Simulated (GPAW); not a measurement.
```json
{"subject": "Screening of a field by puckered GeSe monolayer", "lattice_ang": [[4.2536, -0.0, 0.0], [0.0, 3.9783, 0.0], [0.0, 0.0, 16.611]], "atoms": [["Ge", 0.0421, 0.0, 0.4273], ["Se", 0.4578, 0.5, 0.4214], ["Se", 0.9578, 0.0, 0.5786], ["Ge", 0.5421, 0.5, 0.5727]], "method": "GPAW, PAW setups; slab in vacuum (and 2 further levels or steps)", "program": "GPAW 26.7.0", "settings_of_one_run": "mode pw, cutoff 400 eV, PBE, k mesh (7, 7), fermi-dirac smearing, smearing width 0.05 eV, nbands 200, dipole on, probe 4.8 Å, vac 7 Å", "cost": "9 runs, 22 min in all on 1 thread of Arm Neoverse V1, shared host (the runs of this entry)", "notes": "The layer’s cell and atoms come from the relaxation; spin-orbit coupling and temperature are left out.", "results": {"work_function_both_faces_fermi_level_placed_in_the_gap_by_the_smearing": "3.99 eV", "ionisation_energy_from_the_upper_face_highest_filled_level_on_the_mesh": "4.60 eV", "electron_affinity_from_the_upper_face_lowest_empty_kohn_sham_level_on_the_mesh": "3.35 eV", "dipole_along_the_normal": "0.0011 e Å, near the numerical noise", "induced_dipole_per_field": "0.476 e Å per V/Å", "out_of_plane_polarisability_per_area_alpha_eps_0_a": "5.09 Å"}}
```

[Logs are printed without paths, hosts, clocks, repeated set-up lines and the standing remarks that a program may print on its own settings, such as how far it seeks lower states.]

[Hosts, paths, dates, database ids (printed as entryN), source tags and the programs' standing remarks are cut or masked in the printed files.]
